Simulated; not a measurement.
**WSSe/WSSe (bilayer of trigonal-prismatic sheets): the gap up the ladder of methods**

Wanted: a ladder of band gaps for WSSe/WSSe (bilayer of trigonal-prismatic sheets), from density functionals to G0W0.

Program: an electronic-structure code. Level of theory: density functionals, hybrids and G0W0, plane waves, PAW. Results are calculated unless marked as measured.

### Step 1. Set-up

The cell holds 6 atoms: 2 W, 2 S and 2 Se. Cell: a = 3.221 Å, b = 3.221 Å, c = 42.000 Å, α = 90.0°, β = 90.0°, γ = 120.0°. Regions: layer 1 (WSSe), 3 atoms (1 W, 1 S and 1 Se); layer 2 (WSSe), 3 atoms (1 W, 1 S and 1 Se). Vacuum lies along c.

The structure was relaxed with PBE-D3(BJ). At the settings of the band run the largest force is still 0.13 eV/Å. The runs that relaxed it are not among those shown. Spin-orbit coupling is left out unless a step names it. The Coulomb interaction is cut off across the vacuum.

The logs state that the PAW files were generated under PBE.

### Step 2. PBE on the 9×9×1 mesh

Levels along a band path and on the mesh show where this functional puts the band edges.

This step: DFT, PBE, plane waves, PAW; PAW set soft_1.

Contents of input.yaml:

```yaml
crystal:
  lattice:
    - [3.2206150645, 0.0, 0.0]
    - [-1.6103075322, 2.7891344616, 0.0]
    - [0.0, 0.0, 42.0]
  atoms:
    - { symbol: W, position: [0.3333333333, 0.6666666667, 0.4291221731] }
    - { symbol: S, position: [0.6666666667, 0.3333333333, 0.465782049] }
    - { symbol: Se, position: [0.6666666667, 0.3333333333, 0.3882257129] }
    - { symbol: W, position: [0.0, 0.0, 0.5708609256] }
    - { symbol: S, position: [0.3333333333, 0.6666666667, 0.534226794] }
    - { symbol: Se, position: [0.3333333333, 0.6666666667, 0.6117742871] }
  periodic: [true, true, false]
kpoints:
  mp_grid: { grid: [9, 9, 1] }
  band_path:
    path:
      - [0, 0, 0]
      - [0.5, 0, 0]
      - [0.3333333333333, 0.3333333333333, 0]
      - [0, 0, 0]
    npoints: 10
hamiltonian:
  xc: pbe
  pseudopotentials: { kind: paw, paw: { folder: soft_1 } }
scf:
  occupations: { method: fermi_dirac, width: 0.02 }
  n_extra_bands: 6
output:
  eigenvalues: true
  forces: true
  stress: true
  write_density: true
  write_potential: true
  elf: true
  volumetric_format: npy
```

Command:

```sh
dft run input.yaml --threads 4 --pin off --max-ram 17510MiB --backend cpu --events-out ev --progress --plain --runs-dir out
```

Numbers of over 12 decimals in the logs are rounded to 6 here.

What it wrote:

```text
scf.n_extra_bands = 6 over 36 filled bands (N_el = 72.0): the run solves 42 bands
Engine: dft, aarch64-unknown-linux-gnu
Pseudopotentials: kind: paw
Pseudopotential: W, paw, valence charge 14, recommended cutoff 420 eV (normal), soft_1/W.paw
Pseudopotential: S, paw, valence charge 6, recommended cutoff 420 eV (normal), soft_1/S.paw
Pseudopotential: Se, paw, valence charge 16, recommended cutoff 420 eV (normal), soft_1/Se.paw
Functional definition: PBE
  parameter kappa = 0.804
  parameter beta = 0.066725
  exchange = pbe_x(kappa = kappa, mu = beta*pi^2/3)
  correlation = pbe_c(beta = beta)
Crystal: 6 atoms, lattice volume = 377.275 Å³
Basis set: ecut = 420 eV, 7485 PW (Γ), exchange–correlation on 48×48×576 points (8 copies of the dense FFT grid, shifted against one another)
Bands: 42, of which v1, the nominal top of the filled ones, is band 36 counted from 1 (35 counted from 0)
Symmetry: 6 space group operations
Space group: P3m1 (ITA 156), of the structure as read, at distance tolerance 7.2e-5 Å
k-points: 12 of 81 (time reversal used)
Non-local potential: W, projectors of the file, l = 0: 3, l = 1: 2, l = 2: 2, l = 3: 1
Non-local potential: S, projectors of the file, l = 0: 2, l = 1: 2, l = 2: 1
Non-local potential: Se, projectors of the file, l = 0: 2, l = 1: 2, l = 2: 3, l = 3: 1
PAW form: soft (Blöchl's): semilocal exchange-correlation on the pseudo side does not see the compensation charge
PAW one-centre angular grid: W, 590 points (default); XC on 64 Gauss nodes
PAW one-centre angular grid: S, 110 points (default); XC on 64 Gauss nodes
PAW one-centre angular grid: Se, 590 points (default); XC on 64 Gauss nodes
Initial density: superposition of atomic densities (neutral atoms: chi_scale 0, normalization atom)
Initial wavefunctions: pseudopotential atomic-orbital guess
Functional: x = pbe(κ = 0.804, μ = 0.219515), c = pbe(β = 0.066725)
SCF iter   1: F=—  HF=-33518.884906 eV  |F-HF|=—  |Δ(HF+E_count)|=         —  Δρ=2.21e-2  dr2=3.00e0  ethr=3.10e-3  ⟨swp⟩=15.2  Hψ=3264  notcnv=0
preconditioner: auto → Resta (q_TF=auto, 2.070 Å⁻¹)  ε∞=2.9  [insulator: Δε(μ)=1.211 eV  Ē_g=8.426 eV  σ=0.020 eV  W_gap=1.00  n_scr=26 (ndim 8)  ℏωp=11.5 eV  f_vac=0.685  D(μ)=0.00/eV (n_scr^D=0)  ε∞_Penn≈2.9  vacuum switching on, ρ_ref=5.1e-3 e/Å³]
SCF iter   2: F=—  HF=-33518.323230 eV  |F-HF|=—  |Δ(HF+E_count)|=   5.62e-1  Δρ=1.11e-2  dr2=1.41e0  ethr=3.10e-3  ⟨swp⟩=4.2  Hψ=1014  notcnv=0  defer=16
SCF iter   3: F=—  HF=-33518.262745 eV  |F-HF|=—  |Δ(HF+E_count)|=   6.05e-2  Δρ=7.05e-3  dr2=1.21e0  ethr=1.96e-3  ⟨swp⟩=4.4  Hψ=968  notcnv=0  defer=21
SCF iter   4: F=—  HF=-33518.149280 eV  |F-HF|=—  |Δ(HF+E_count)|=   1.13e-1  Δρ=2.51e-3  dr2=2.74e-2  ethr=1.68e-3  ⟨swp⟩=3.2  Hψ=850  notcnv=0  defer=19
SCF iter   5: F=—  HF=-33518.159029 eV  |F-HF|=—  |Δ(HF+E_count)|=   9.75e-3  Δρ=1.79e-3  dr2=1.21e-2  ethr=3.81e-5  ⟨swp⟩=4.1  Hψ=1266  notcnv=0  defer=19
SCF iter   6: F=—  HF=-33518.156988 eV  |F-HF|=—  |Δ(HF+E_count)|=   2.04e-3  Δρ=4.82e-4  dr2=1.15e-3  ethr=1.67e-5  ⟨swp⟩=3.2  Hψ=961  notcnv=0  defer=19
SCF iter   7: F=—  HF=-33518.157166 eV  |F-HF|=—  |Δ(HF+E_count)|=   1.79e-4  Δρ=2.14e-4  dr2=5.02e-4  ethr=1.60e-6  ⟨swp⟩=3.4  Hψ=1056  notcnv=0  defer=19
SCF iter   8: F=—  HF=-33518.157161 eV  |F-HF|=—  |Δ(HF+E_count)|=   5.91e-6  Δρ=1.40e-4  dr2=1.29e-4  ethr=6.97e-7  ⟨swp⟩=2.9  Hψ=752  notcnv=0  defer=19
SCF iter   9: F=—  HF=-33518.157161 eV  |F-HF|=—  |Δ(HF+E_count)|=   9.01e-7  Δρ=7.31e-5  dr2=2.14e-5  ethr=1.79e-7  ⟨swp⟩=3.2  Hψ=1112  notcnv=0  defer=19
SCF iter  10: F=—  HF=-33518.157189 eV  |F-HF|=—  |Δ(HF+E_count)|=   2.77e-5  Δρ=2.73e-5  dr2=2.92e-6  ethr=2.97e-8  ⟨swp⟩=3.1  Hψ=1101  notcnv=0  defer=19
SCF iter  11: F=—  HF=-33518.157189 eV  |F-HF|=—  |Δ(HF+E_count)|=   2.53e-7  Δρ=9.50e-6  dr2=1.07e-6  ethr=4.05e-9  ⟨swp⟩=3.8  Hψ=1206  notcnv=0  defer=19
SCF iter  12: F=-33518.157189 eV  HF=-33518.157189 eV  |F-HF|=2.67e-8  |Δ(HF+E_count)|=   7.70e-8  Δρ=3.13e-6  dr2=4.68e-8  ethr=1.39e-10  ⟨swp⟩=27.2  Hψ=6020  notcnv=0
SCF 1 converged in 12 iterations: F = -33518.157189 eV  dr2 = 4.68e-8
[...]
NSCF: frozen V_eff on 31 k-points
WARN: The input density's exchange-correlation potential varies sharply where the density is thin. Do not read a vacuum level from v_tot or v_xc, or from such a field of the output density. On a cell that repeats whose density bears no net charge and no dipole along the vacuum's axis use v_es (v_loc + v_h of the components); under efield.dipole_correction with no amplitude use v_es + v_field, which holds any external [...]
SCF converged after 12 iterations
Free energy (F): -33518.157189 eV
Harris-Foulkes:  -33518.157189 eV  (|F-HF|=2.67e-8)
Internal energy: -33518.157189 eV  (E = F + TS)
E sigma→0 (E₀):  -33518.157189 eV
Fermi energy:    -3.868942 eV
--- Per-component energies (eV) ---
  E_band       = -2258.239427
  E_kinetic    = 1279.399800
  E_local      = -334162.573883  (includes V_loc(G=0)·N_el)
  E_nonlocal   = -690.133796
  E_hartree    = 166422.481453
  E_xc         = -884.950931
  E_vxc        = -811.116287  (∫ρ·V_xc dr)
  E_paw        = -22632.096136  (= ΣΔE_a)
  E_vpaw       = -718.746793  (= ΣTr[D̂ρ^β])
  E_aug_tail   = -0.000431  (compensation charges beyond the density's cutoff)
  E_ewald      = 157149.716735
  E_smearing   = -0.000000  (= −TS)
  E_closure    = -0.000000  (closes the sum)
  Σ components = -33518.157189   (vs F -33518.157189, Δ=0.00e0)
--- Forces (eV/Å), atoms counted from 1 ---
  atom   1  W      0.00000000     0.00000000    -0.08207980
  atom   2  S      0.00000000    -0.00000000    -0.02317824
  atom   3  Se    -0.00000000    -0.00000000    -0.12725743
  atom   4  W      0.00000000     0.00000000     0.08319370
  atom   5  S     -0.00000000    -0.00000000     0.02246517
  atom   6  Se     0.00000000    -0.00000000     0.12686444
  max |Σ_I F_I| component: 7.86e-6 eV/Å
--- 2D stress c σ (N/m, compression-positive) ---
        4.278510      -0.000000       0.000000
       -0.000000       4.278510       0.000000
        0.000000       0.000000       0.000000
  P = ½ c Tr σ = 4.2785 N/m
--- Band table (eV; the first three rows and the last of 12) ---
  k-point 0: bands = [... 32 lower, -6.2036, -6.2036, -5.4937, -4.3972, -2.1566, -2.1566, -2.0006, -2.0006, ... 2 higher]
  k-point 1: bands = [... 32 lower, -6.3781, -6.2624, -5.5086, -4.7461, -2.5093, -2.4092, -2.2272, -2.1800, ... 2 higher]
  k-point 2: bands = [... 32 lower, -6.6091, -6.5418, -5.8211, -5.5703, -3.1092, -2.8211, -2.5188, -2.3473, ... 2 higher]
  k-point 11: bands = [... 32 lower, -7.4866, -7.3248, -5.0783, -4.9809, -3.2631, -3.1771, -2.0624, -1.9859, ... 2 higher]
```

Run time: 15 s. Hardware: 4 threads of Arm Neoverse V1, shared host; peak memory 0.9 GiB; 59 s of CPU time.

The column dr2 measures how far the density is from self-consistency, as an energy; F and HF (Harris–Foulkes) agree once it is small.

This step gave:

* filled bands: 36
* gap: 1.024 eV
* valence top at: Γ
* conduction bottom at: k = (0.167, 0.167, 0.000)
* least direct gap: 1.718 eV
* cell height: 42 Å
* thickness between outer atoms: 9.389 Å
* ionisation potential (top face): 4.443 eV
* electron affinity (top face): 3.418 eV

Over mesh and path the gap is 1.024 eV, from k = Γ to k = (0.167, 0.167, 0.000). The least direct gap found is 1.718 eV, at k = (0.333, 0.333, 0.000). On the 9×9×1 mesh alone the same run gives 1.107 eV, so that mesh misses an edge of PBE: 1.107 − 1.024 = +0.083 eV. The program's warnings for this run: xc potential rough in thin density.

### Step 3. PBE+SOC on the 9×9×1 mesh

This run has two-component orbitals with spin-orbit coupling.

This step: DFT, PBE with spin-orbit coupling, plane waves, PAW; PAW set soft_1.

Changes to input.yaml since step 2:

```diff
@@ -17,13 +17,16 @@
     path:
-      - [0, 0, 0]
-      - [0.5, 0, 0]
-      - [0.3333333333333, 0.3333333333333, 0]
-      - [0, 0, 0]
-    npoints: 10
+      - [0.0, 0.0, 0.0]
+      - [0.5, 0.0, 0.0]
+      - [0.3333333333, 0.3333333333, 0.0]
+      - [0.1666666667, 0.1666666667, 0.0]
+    npoints: 1
 hamiltonian:
   xc: pbe
-  pseudopotentials: { kind: paw, paw: { folder: soft_1 } }
+  pseudopotentials: { kind: paw_fr, paw: { folder: soft_1 } }
 scf:
   occupations: { method: fermi_dirac, width: 0.02 }
-  n_extra_bands: 6
+  n_extra_bands: 12
+magnetization:
+  noncollinear: true
+  spin_orbit: true
 output:
@@ -32,5 +35 @@
   stress: true
-  write_density: true
-  write_potential: true
-  elf: true
-  volumetric_format: npy
```

What it wrote:

```text
[...]
non-collinear run that drives no moment, with spin-orbit: no starting moment large enough to seed its density (crystal.atoms[].spin), no starting occupations that ask for one, no magnetisation constraint and no magnetic field, so the semilocal B_xc is pinned to zero
Crystal: 6 atoms, lattice volume = 377.275 Å³
Basis set: ecut = 420 eV, 7485 PW (Γ), exchange–correlation on 48×48×576 points (8 copies of the dense FFT grid, shifted against one another)
Bands: 84, of which v1, the nominal top of the filled ones, is band 72 counted from 1 (71 counted from 0)
Symmetry: 6 space group operations + 6 with time reversal
[...]
k-points: 12 of 81 (time reversal used)
Projection manifold: j_resolved (fully-relativistic pseudo-atomic orbitals)
[...]
atom   2  S      0.00000000     0.00000000    -0.02065964
  atom   3  Se    -0.00000000    -0.00000000    -0.13730818
  atom   4  W     -0.00000000     0.00000000     0.07532733
  atom   5  S     -0.00000000     0.00000000     0.01988487
  atom   6  Se     0.00000000    -0.00000000     0.13716065
  max |Σ_I F_I| component: 3.46e-5 eV/Å
--- 2D stress c σ (N/m, compression-positive) ---
        4.257880      -0.000000       0.000000
        0.000000       4.257880       0.000000
        0.000000       0.000000       0.000000
  P = ½ c Tr σ = 4.2579 N/m
--- Band table (eV; the first three rows and the last of 12) ---
  k-point 0: bands = [... 68 lower, -5.4200, -5.4200, -4.3738, -4.3738, -2.2141, -2.2141, -2.1496, -2.1496, ... 8 higher]
  k-point 1: bands = [... 68 lower, -5.4632, -5.4551, -4.7289, -4.7212, -2.5572, -2.5274, -2.4379, -2.4091, ... 8 higher]
  k-point 2: bands = [... 68 lower, -5.7984, -5.7718, -5.5611, -5.5283, -3.1620, -3.1135, -2.8219, -2.7784, ... 8 higher]
  k-point 11: bands = [... 68 lower, -5.2809, -5.1826, -4.8481, -4.7502, -3.3033, -3.2655, -3.2140, -3.1777, ... 8 higher]
[key lines of the parts left out:]
SCF converged after 12 iterations
Magnetization: |M| = 0.0000 μB,  M = (+0.0000, +0.0000, +0.0000) μB
Free energy (F): -33567.730097 eV
Fermi energy:    -3.895422 eV
```

Wall time 66 s (4 threads); peak memory 2.6 GiB.

This step gave:

```
gap                             : 0.9110 eV
valence top at                  : Γ
conduction bottom at            : k = (0.167, 0.167, 0.000)
least direct gap                : 1.447 eV
cell height                     : 42 Å
thickness between outer atoms   : 9.389 Å
ionisation potential (top face) : 4.419 eV
electron affinity (top face)    : 3.508 eV
```

Over mesh and listed points the gap is 0.911 eV, from k = Γ to k = (0.167, 0.167, 0.000). The least direct gap found is 1.447 eV, at k = (0.333, 0.333, 0.000). On the 9×9×1 mesh alone the same run gives 0.993 eV, so that mesh misses an edge of PBE+SOC: 0.993 − 0.911 = +0.082 eV. PBE+SOC against PBE: 0.911 − 1.024 = −0.113 eV, with the same mesh, set of files (read in its fully relativistic form for the spin-orbit run) and cutoff, and both edges at the same k points. The spin-orbit run sees mesh and listed points alone, so its gap is an upper bound: the coupling can move an edge off these points, the more so as this crystal has no centre of inversion, and the change over the zone, its sign included where it is small, is not known.

(Continued in part 2 of 2.)

[Paths, hosts, dates, memory and timing lines, banners, echoed tables and standing remarks are left out of the program output.]

[Logs are printed without paths, hosts, clocks, repeated set-up lines and the standing remarks that a program may print on its own settings, such as how far it seeks lower states.]

[Runs of the session that timed out or met a known fault of the program may be left out.]

[Cells called generated may have been cut or substituted from an entry of the Crystallography Open Database or the Materials Project.]

[Hosts, paths, dates, database ids (printed as entryN), source tags and the programs' standing remarks are cut or masked in the printed files.]
